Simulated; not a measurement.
# What other settings do to the phonons of GeSe2 (model cell, started as fluorite), part 2 of 2

Wanted: the effect of changed and faulty phonon settings on GeSe2 (model cell, started as fluorite).

DFT PBE, scalar-relativistic, plane waves, PAW; PAW set soft_1.

So far, highest frequency on the path or at a solved wavevector (cm⁻¹): step 3 (phonons on a q mesh) 104.

The structure was built from a prototype and need not be the compound's stable phase.

## Step 4: Test: another q mesh

The change under test: another q mesh. The response couples k to k + q. Against the base run the input also has a cap on SCF iterations.

input.yaml reads:

```yaml
crystal:
  lattice:
    - [0.0, 3.2996480438, 3.2996480438]
    - [3.2996480438, 0.0, 3.2996480438]
    - [3.2996480438, 3.2996480438, 0.0]
  atoms:
    - { symbol: Ge, position: [0.0, 0.0, 0.0] }
    - { symbol: Se, position: [0.25, 0.25, 0.25] }
    - { symbol: Se, position: [0.75, 0.75, 0.75] }
kpoints:
  mp_grid: { grid: [12, 12, 12] }
hamiltonian:
  xc: pbe
  pseudopotentials: { kind: paw, paw: { folder: soft_1 } }
scf:
  occupations: { method: methfessel_paxton, width: 0.2 }
  max_iter: 90
output:
  eigenvalues: true
phonons:
  method: dfpt
  qmesh: [5, 5, 5]
  temperatures: { t_max: 1000, t_step: 50 }
  qpath:
    path:
      - [[0.0, 0.0, 0.0], [0.5, 0.0, 0.5], [0.625, 0.25, 0.625]]
      - [[0.375, 0.375, 0.75], [0.0, 0.0, 0.0], [0.5, 0.5, 0.5], [0.5, 0.25, 0.75], [0.5, 0.0, 0.5]]
    npoints: 10
```

Run with:

```sh
$ dft run input.yaml --threads 4 --pin off --max-ram 10240MiB --backend cpu --events-out ev --progress --plain --runs-dir out
```

Numbers of over 12 decimals in the logs are rounded to 6 here.

What it wrote:

```text
Warning: phonons: the dynamical matrix that this run interpolates holds no multipole term above the dipole-dipole one, and a site of this crystal is no centre of inversion, so its interpolated transverse optical and acoustic branches and sound speeds can stay off near Gamma, and the density of states and the thermodynamics with them. What a run solves at a wave vector of phonons.qpoints, Gamma apart, where the deck admits one, is free of this, and under fd what a larger phonons.supercell samples
Warning: the 12x12x12 k mesh does not hold 124 of the 125 requested q, among them q = (0, 0, 0.2) of phonons.qmesh (the mesh's divisions times q: (0, 0, 2.400000)), which it misses, and the deck smears. If the converged state has partly filled bands (fractional occupations, or a band filled at one k or k + q and empty at another: a metal; a gapped crystal whose smearing reaches a band edge, as Fermi-Dirac does for a gap under about twenty widths; or one whose k mesh leaves the Fermi level beyond a band edge at some k + q) the run will refuse this, after the SCF or at the pair pass of the first q whose k + q partners show such bands. [rest of the remark cut]
Warning: the 12x12x12 k mesh does not hold 124 of the 125 requested q, among them q = (0, 0, 0.2) of phonons.qmesh (the mesh's divisions times q: (0, 0, 2.400000)), which it misses. Where each spin channel of the converged state fills one whole number of bands, its own, at every k and k + q (a gapped crystal under scf.occupations.method: fixed, without spin polarisation, is such a state), the run solves such a q all  [...]
zone centre: on kpoints.mp_grid the ground state, and the responses unless they are solved on pairs of k-points, stand on 163 of the mesh's 1728 k-points, reduced under 8 symmetry operations, with k and −k counted as one. Each operation leaves every solved displacement unchanged or reverses it
Engine: dft, aarch64-unknown-linux-gnu
Pseudopotentials: kind: paw
Pseudopotential: Ge, paw, valence charge 14, recommended cutoff 420 eV (normal), soft_1/Ge.paw
Pseudopotential: Se, paw, valence charge 16, recommended cutoff 420 eV (normal), soft_1/Se.paw
Functional definition: PBE
  parameter kappa = 0.804
  parameter beta = 0.066725
  exchange = pbe_x(kappa = kappa, mu = beta*pi^2/3)
  correlation = pbe_c(beta = beta)
Crystal: 3 atoms, lattice volume = 71.851 Å³
Basis set: ecut = 420 eV (smoothed over ±3.0 %; plane waves to 437.0 eV, density to 1747.9 eV), 1459 PW (Γ), exchange–correlation on 64×64×64 points (8 copies of the dense FFT grid, shifted against one another)
Bands: 28, of which v1, the nominal top of the filled ones, is band 23 counted from 1 (22 counted from 0)
Symmetry: 48 space group operations
k-points: 163 of 1728 (irreducible under 8 space group operations, time reversal used)
[...]
SCF 1 converged in 10 iterations: F = -15232.369842 eV  dr2 = 4.77e-13
[...]
k-points: 72 of 1728
[...]
eigensolver tolerance schedule: the retry pair's looser diagonalisation over-reported the residual by 270315.19 of it (diagonalisation noise at an unbounded share of the residual, at the tolerance the schedule requests for it); recorded, not acted on — ethr = c·dr2/N_el stays at c = 1.0e-1
[...]
SCF 2 converged in 5 iterations: F = -15232.369842 eV  dr2 = 3.47e-12
phonons: the bands overlap, so this run is a metal and interpolates without the dipole-dipole term. If the crystal is really an insulator or semiconductor, its LO-TO splitting is missing
DFPT response loops at Γ: preconditioner auto → Kerker (q_TF=auto, 2.533 Å⁻¹) (partly filled bands, converged f_vac=0.085); β = 1.00, the filter's whole step (`scf.mixing.beta` (0.50) is not read by the response loops under this deck's `scf.mixing.preconditioner`; to damp them name `kerker` or `kerker_dos`, under which they read `scf.mixing.beta`, and type it under 1.00, their step now; both keys bind the ground state too); Broyden in place of MSR1
Step failed. What follows is not a result of the run: it is the report of the last solve that finished, which converged after 10 SCF iterations.
Free energy (F): -15232.369842 eV
Harris-Foulkes:  -15232.369842 eV  (|F-HF|=3.64e-12)
Internal energy: -15232.369134 eV  (E = F + TS)
E sigma→0 (E₀):  -15232.369665 eV
Entropy (-TS):   -0.000708 eV (-0.236 meV/atom)
Fermi energy:    7.767938 eV
--- Per-component energies (eV) ---
  E_band       = -931.555842
  E_kinetic    = 309.244223
  E_local      = -7364.339254  (includes V_loc(G=0)·N_el)
  E_nonlocal   = -494.957851
  E_hartree    = 3759.939378
  E_xc         = -240.625137
  E_vxc        = -243.868181  (∫ρ·V_xc dr)
  E_paw        = -6267.523113  (= ΣΔE_a)
  E_vpaw       = -657.512966  (= ΣTr[D̂ρ^β])
  E_aug_tail   = -0.000552  (compensation charges beyond the density's cutoff)
  E_ewald      = -4934.106826
  E_smearing   = -0.000708  (= −TS)
  E_closure    = -0.000000  (closes the sum)
  Σ components = -15232.369842   (vs F -15232.369842, Δ=0.00e0)
--- Band table (eV; the first three rows and the last of 163) ---
  k-point 0: bands = [... 19 lower, 4.8226, 4.8226, 6.3121, 6.3121, 6.3121, 9.7973, 9.7973, 9.7973, ... 1 higher]
  k-point 1: bands = [... 19 lower, 4.7887, 4.7887, 6.2915, 6.2915, 6.7565, 9.8042, 9.8494, 9.8494, ... 1 higher]
  k-point 2: bands = [... 19 lower, 4.7087, 4.7087, 6.2113, 6.2113, 7.5253, 9.9898, 10.0444, 10.0444, ... 1 higher]
  k-point 162: bands = [... 19 lower, 4.9553, 4.9553, 6.9502, 8.5051, 8.6891, 10.8813, 12.1042, 12.1042, ... 1 higher]
End of that report.
Error: the 12x12x12 k mesh cannot serve 124 of the 125 requested q, among them q = (0, 0, 0.2) of phonons.qmesh (the mesh's divisions times q: (0, 0, 2.400000)), which it misses, and this state has partly filled bands (fractional occupations, or a band filled at one k or k + q and empty at another: a metal; a gapped crystal whose smearing reaches a band edge, as Fermi-Dirac does for a gap under about twenty widths; or one whose k mesh leaves the Fermi level beyond a band edge at some k + q). For such a state the DFPT dynamical matrix is right only where every k + q is again a mesh point; [rest of the remark cut]
```

Wall time 11 s (4 threads of Arm Neoverse V2, shared host); peak memory 1.1 GiB.

The run ended with an error after its SCF cycle had converged; no result of it is taken.

The fault put into the input: a q mesh that the k mesh doesn't hold.

## Step 5: Test: shifted k mesh

The change under test: shifted k mesh. A shifted mesh samples other points and can lower the symmetry. Against the base run the input also has a 2×2×2 q mesh.

input.yaml: that of step 4 with these lines changed.

```diff
@@ -10,3 +10,3 @@
 kpoints:
-  mp_grid: { grid: [12, 12, 12] }
+  mp_grid: { grid: [12, 12, 12], shift: [0.5, 0.5, 0.5] }
 hamiltonian:
@@ -16,3 +16,2 @@
   occupations: { method: methfessel_paxton, width: 0.2 }
-  max_iter: 90
 output:
@@ -21,3 +20,3 @@
   method: dfpt
-  qmesh: [5, 5, 5]
+  qmesh: [2, 2, 2]
   temperatures: { t_max: 1000, t_step: 50 }
```

What it wrote:

```text
Warning: crystal.symmetry: narrowed to the stabiliser of the k-point mesh — unitary ops 48 → 12; excluded 36 operations that carry a point of the 12×12×12 mesh (shift [0.5, 0.5, 0.5]) off the mesh (the run samples exactly the mesh kpoints.mp_grid names, as under crystal.symmetry.detect: false, and its converged state has the mesh's symmetry, not the crystal's; ε∞, the Born charges and the force constants of a linear  [...]
[...]
Crystal: 3 atoms, lattice volume = 71.851 Å³
Basis set: ecut = 420 eV, 1411 PW (Γ), exchange–correlation on 64×64×64 points (8 copies of the dense FFT grid, shifted against one another)
Bands: 28, of which v1, the nominal top of the filled ones, is band 23 counted from 1 (22 counted from 0)
Symmetry: 12 space group operations
k-points: 182 of 1728
[...]
SCF iter   1: F=—  HF=-15232.723389 eV  |F-HF|=—  |Δ(HF+E_count)|=         —  Δρ=2.99e-2  dr2=1.07e0  ethr=3.10e-3  ⟨swp⟩=5.5  Hψ=19683  notcnv=0
[...]
SCF iter  10: F=-15232.370899 eV  HF=-15232.370899 eV  |F-HF|=3.64e-12  |Δ(HF+E_count)|=  1.09e-11  S|Δr|=    0.00e0  Δρ=6.07e-8  dr2=3.71e-12  ethr=1.00e-12  ⟨swp⟩=5.4  Hψ=23280  notcnv=0
SCF 1 converged in 10 iterations: F = -15232.370899 eV  dr2 = 3.71e-12
[...]
Symmetry: 48 space group operations
k-points: 72 of 1728
[...]
SCF iter   7: F=-15232.369853 eV  HF=-15232.369853 eV  |F-HF|=3.64e-12  |Δ(HF+E_count)|=  7.28e-12  S|Δr|=    0.00e0  Δρ=1.99e-8  dr2=5.60e-13  ethr=1.00e-12  ⟨swp⟩=2.6  Hψ=3412  notcnv=0
SCF 2 converged in 7 iterations: F = -15232.369853 eV  dr2 = 5.60e-13
[...]
WARN: eigensolver did not converge in 5 slots of this pass, the one above among them; of largest residual over every band (k=154): 1 band(s) unlocked (lowest unlocked band 27, counted from 0; max residual 4.69e-5 eV among the unlocked bands, 4.69e-5 eV over every band); of lowest unlocked band (k=3): band 27
[...]
SCF converged after 10 iterations
[...]
Free energy (F): -15232.370899 eV
[...]
Internal energy: -15232.372865 eV  (E = F + TS)
E sigma→0 (E₀):  -15232.371391 eV
Entropy (-TS):   0.001965 eV (0.655 meV/atom)
Fermi energy:    7.774593 eV
[...]
--- Band table (eV; the first three rows and the last of 182) ---
  k-point 0: bands = [... 19 lower, 4.8131, 4.8131, 6.3075, 6.3075, 6.4402, 9.7958, 9.8095, 9.8095, ... 1 higher]
  k-point 1: bands = [... 19 lower, 4.6937, 4.8893, 6.1384, 6.5018, 6.8774, 9.7582, 9.8141, 10.0189, ... 1 higher]
  k-point 2: bands = [... 19 lower, 4.6305, 4.8856, 5.9613, 6.4812, 7.6119, 9.9830, 9.9875, 10.3401, ... 1 higher]
  k-point 181: bands = [... 19 lower, 4.3598, 4.8422, 5.8960, 6.2749, 8.4053, 11.6065, 11.7671, 12.8022, ... 1 higher]
[...]
ASR residual: 7.849e-5 → 0.000e0 eV/Å²; symmetrization residual: 5.725e-6 eV/Å²
  The mean over the crystal's operations that its state keeps, some of which do not keep the k mesh, moved the zone centre's force constants by up to 8.553e-3 eV/Å²
  ASR residual per site (eV/Å²): 7.85e-5 4.48e-6 4.48e-6
  Γ frequencies (cm⁻¹): 0.00 0.00 0.00 65.70 65.70 65.70 92.62 92.62 92.62
--- Phonons (arbitrary-q DFPT): 4 irreducible q on the 2×2×2 mesh ---
[...]
interpolated dispersion: 62 rows × 9 modes
[...]
```

The job ended after 7 min (4 threads; peak memory 4 GiB).

This step gave:

```yaml
sum_rule_residual_before_enforcement: 7.85e-5 eV/Å²
lowest_frequency_on_the_path: -121.7 cm⁻¹
highest_frequency_on_the_path_or_at_a_solved_wavevector: 98.91 cm⁻¹
highest_optical_mode_at_the_zone_centre_no_lo_to_term: 92.62 cm⁻¹
lowest_optical_zone_centre_mode: 65.7 cm⁻¹
lowest_mode_on_the_q_mesh_acoustic_modes_at_gamma_apart: -121.7 cm⁻¹
```

Frequencies (cm⁻¹) solved at each irreducible wavevector; negative means imaginary. Frequencies by wavevector, by row:

| q in reciprocal lattice units | star | mode 1 | mode 2 | mode 3 | mode 4 | mode 5 | mode 6 | mode 7 | mode 8 | mode 9 |
| --- | --- | --- | --- | --- | --- | --- | --- | --- | --- | --- |
| 0 0 0 | 1 | 0 | 0 | 0 | 65.7 | 65.7 | 65.7 | 92.6 | 92.6 | 92.6 |
| 0 0 -0.5 | 3 | -85 | -52.9 | -52.9 | -47.6 | 62.4 | 62.4 | 65.5 | 65.5 | 75.5 |
| 0 -0.5 -0.5 | 3 | -121.7 | -37.4 | -37.4 | 14.3 | 14.3 | 53.6 | 71.3 | 71.3 | 98.9 |
| -0.5 -0.5 -0.5 | 1 | -85 | -52.9 | -52.9 | -47.6 | 62.4 | 62.4 | 65.5 | 65.5 | 75.5 |

Patterns of degenerate modes are one choice out of their space. Modes at Γ, with each element's share of the kinetic energy:

| mode | frequency (cm⁻¹) | symmetry | Ge % | Se % |
| --- | --- | --- | --- | --- |
| 1 | 0.0 | acoustic | 31 | 69 |
| 2 | 0.0 | acoustic | 31 | 69 |
| 3 | 0.0 | acoustic | 31 | 69 |
| 4 | 65.7 | T1u | 69 | 31 |
| 5 | 65.7 | T1u | 68 | 32 |
| 6 | 65.7 | T1u | 69 | 31 |
| 7 | 92.6 | T2g | 0 | 100 |
| 8 | 92.6 | T2g | 0 | 100 |
| 9 | 92.6 | T2g | 0 | 100 |

Displacements in mode 4 (65.7 cm⁻¹), the largest set to 1:
```
Ge1  0.00 -0.02  1.00
Se2  0.00  0.01 -0.46
Se3  0.00  0.01 -0.46
```

Displacements in mode 7 (92.6 cm⁻¹), the largest set to 1:
```
Ge1  0.00  0.00  0.00
Se2  0.06  0.07  1.00
Se3 -0.06 -0.07 -1.00
```

With shifted k mesh the modes at Γ move by up to 4.3 cm⁻¹.

## Step 6: Test: Fermi-Dirac smearing 0.025 eV

The change under test: Fermi-Dirac smearing 0.025 eV. Smearing changes how the states near the Fermi level or the gap screen a displacement. Against the base run the input also has a 2×2×2 q mesh.

input.yaml: that of step 5 with these lines changed.

```diff
@@ -10,3 +10,3 @@
 kpoints:
-  mp_grid: { grid: [12, 12, 12], shift: [0.5, 0.5, 0.5] }
+  mp_grid: { grid: [12, 12, 12] }
 hamiltonian:
@@ -15,3 +15,3 @@
 scf:
-  occupations: { method: methfessel_paxton, width: 0.2 }
+  occupations: { method: fermi_dirac, width: 0.025 }
 output:
```

What it wrote:

```text
[...]
Crystal: 3 atoms, lattice volume = 71.851 Å³
Basis set: ecut = 420 eV, 1411 PW (Γ), exchange–correlation on 64×64×64 points (8 copies of the dense FFT grid, shifted against one another)
Bands: 28, of which v1, the nominal top of the filled ones, is band 23 counted from 1 (22 counted from 0)
Symmetry: 48 space group operations
k-points: 72 of 1728
[...]
SCF iter   1: F=—  HF=-15232.724152 eV  |F-HF|=—  |Δ(HF+E_count)|=         —  Δρ=2.99e-2  dr2=1.06e0  ethr=3.10e-3  ⟨swp⟩=6.7  Hψ=8277  notcnv=0
[...]
SCF iter  10: F=-15232.371050 eV  HF=-15232.371050 eV  |F-HF|=1.82e-12  |Δ(HF+E_count)|=  1.27e-11  Δρ=4.38e-8  dr2=1.42e-12  ethr=1.00e-12  ⟨swp⟩=6.4  Hψ=9499  notcnv=0
SCF 1 converged in 10 iterations: F = -15232.371050 eV  dr2 = 1.42e-12
[...]
SCF iter   3: F=-15232.371050 eV  HF=-15232.371050 eV  |F-HF|=1.82e-12  |Δ(HF+E_count)|=  1.46e-11  Δρ=1.07e-7  dr2=3.64e-12  ethr=1.00e-12  ⟨swp⟩=2.3  Hψ=5690  notcnv=0
SCF 2 converged in 3 iterations: F = -15232.371050 eV  dr2 = 3.64e-12
[...]
SCF converged after 10 iterations
Free energy (F): -15232.371050 eV
[...]
Internal energy: -15232.363335 eV  (E = F + TS)
E sigma→0 (E₀):  -15232.367193 eV
Entropy (-TS):   -0.007715 eV (-2.572 meV/atom)
Fermi energy:    7.762922 eV
[...]
--- Band table (eV; the first three rows and the last of 72) ---
  k-point 0: bands = [... 19 lower, 4.8214, 4.8214, 6.3117, 6.3117, 6.3117, 9.7970, 9.7970, 9.7970, ... 1 higher]
  k-point 1: bands = [... 19 lower, 4.7876, 4.7876, 6.2911, 6.2911, 6.7560, 9.8040, 9.8492, 9.8492, ... 1 higher]
  k-point 2: bands = [... 19 lower, 4.7077, 4.7077, 6.2107, 6.2107, 7.5246, 9.9897, 10.0443, 10.0443, ... 1 higher]
  k-point 71: bands = [... 19 lower, 4.9545, 4.9545, 6.9498, 8.5036, 8.6876, 10.8814, 12.1045, 12.1045, ... 1 higher]
[...]
ASR residual: 6.819e-5 → 0.000e0 eV/Å²; symmetrization residual: 1.499e-6 eV/Å²
  ASR residual per site (eV/Å²): 4.60e-5 6.82e-5 6.82e-5
  Γ frequencies (cm⁻¹): 0.00 0.00 0.00 63.83 63.83 63.83 69.42 69.42 69.42
--- Phonons (arbitrary-q DFPT): 3 irreducible q on the 2×2×2 mesh ---
[...]
interpolated dispersion: 62 rows × 9 modes
[...]
```

Wall time 2.2 min (4 threads); peak memory 2.3 GiB; 8.5 min of CPU time.

Numbers from this step:

```
sum-rule residual before enforcement                    : 6.82e-5 eV/Å²
lowest frequency on the path                            : -120.8 cm⁻¹
highest frequency on the path or at a solved wavevector : 91.6 cm⁻¹
highest optical mode at the zone centre (no LO-TO term) : 69.42 cm⁻¹
lowest optical zone-centre mode                         : 63.83 cm⁻¹
lowest mode on the q mesh (acoustic modes at Γ apart)   : -120.8 cm⁻¹
```

Frequencies (cm⁻¹) solved at each irreducible wavevector; negative means imaginary. Frequencies by wavevector, by row:

| q in reciprocal lattice units | star | mode 1 | mode 2 | mode 3 | mode 4 | mode 5 | mode 6 | mode 7 | mode 8 | mode 9 |
| --- | --- | --- | --- | --- | --- | --- | --- | --- | --- | --- |
| 0 0 0 | 1 | 0 | 0 | 0 | 63.8 | 63.8 | 63.8 | 69.4 | 69.4 | 69.4 |
| 0 0 -0.5 | 4 | -91.4 | -68.1 | -55.6 | -55.6 | 51.6 | 51.6 | 54.9 | 54.9 | 74.7 |
| 0 -0.5 -0.5 | 3 | -120.8 | -38.9 | -38.9 | -29.7 | -29.7 | 48.9 | 55.1 | 55.1 | 91.6 |

Patterns of degenerate modes are one choice out of their space. The modes at Γ (shares of kinetic energy by element, %):

| mode | frequency (cm⁻¹) | symmetry | Ge % | Se % |
| --- | --- | --- | --- | --- |
| 1 | 0.0 | acoustic | 31 | 69 |
| 2 | 0.0 | acoustic | 31 | 69 |
| 3 | 0.0 | acoustic | 31 | 69 |
| 4 | 63.8 | T2g | 0 | 100 |
| 5 | 63.8 | T2g | 0 | 100 |
| 6 | 63.8 | T2g | 0 | 100 |
| 7 | 69.4 | T1u | 69 | 31 |
| 8 | 69.4 | T1u | 69 | 31 |
| 9 | 69.4 | T1u | 68 | 32 |

Displacements in mode 4 (63.8 cm⁻¹), the largest set to 1:
```
Ge1  0.00  0.00  0.00
Se2  0.12  0.12 -1.00
Se3 -0.12 -0.12  1.00
```

Displacements in mode 8 (69.4 cm⁻¹), the largest set to 1:
```
Ge1  0.00  0.13  1.00
Se2  0.00 -0.06 -0.46
Se3  0.00 -0.06 -0.46
```

With Fermi-Dirac smearing 0.025 eV the modes at Γ move by up to 24.5 cm⁻¹.

Between step 5 and this run (occupations Fermi-Dirac and smearing width 0.025 eV) the value for the highest frequency on the path or at a solved wavevector moves from 98.9 cm⁻¹ to 91.6 cm⁻¹ (-7 %).

## Step 7: Summary of results

- highest optical mode at the zone centre (no LO-TO term), base: 88.3 cm⁻¹
- lowest optical zone-centre mode, base: 68.6 cm⁻¹
- highest optical mode at the zone centre (no LO-TO term), shifted k mesh: 92.6 cm⁻¹
- lowest optical zone-centre mode, shifted k mesh: 65.7 cm⁻¹
- highest optical mode at the zone centre (no LO-TO term), Fermi-Dirac smearing 0.025 eV: 69.4 cm⁻¹
- lowest optical zone-centre mode, Fermi-Dirac smearing 0.025 eV: 63.8 cm⁻¹

What this shows: Of the tests that ran, the largest move (24.5 cm⁻¹) comes with Fermi-Dirac smearing 0.025 eV. With another q mesh the run ended with an error: a q mesh that the k mesh doesn't hold. With shifted k mesh the modes at Γ move by up to 4.3 cm⁻¹. With Fermi-Dirac smearing 0.025 eV the modes at Γ move by up to 24.5 cm⁻¹. The base run itself has imaginary modes: it ran to its end, but the structure is not a minimum. With no gap, or one that is small against the smearing, the frequencies hang on the k mesh and the smearing, most of all near Kohn anomalies. The starting cell was built on a prototype and not taken from a measurement, so the phase need not exist. These are harmonic frequencies at zero temperature: anharmonic shifts, linewidths and thermal expansion are left out.

[Logs are printed without paths, hosts, clocks, repeated set-up lines and the standing remarks that a program may print on its own settings, such as how far it seeks lower states.]

[Hosts, paths, dates, database ids (printed as entryN), source tags and the programs' standing remarks are cut or masked in the printed files.]
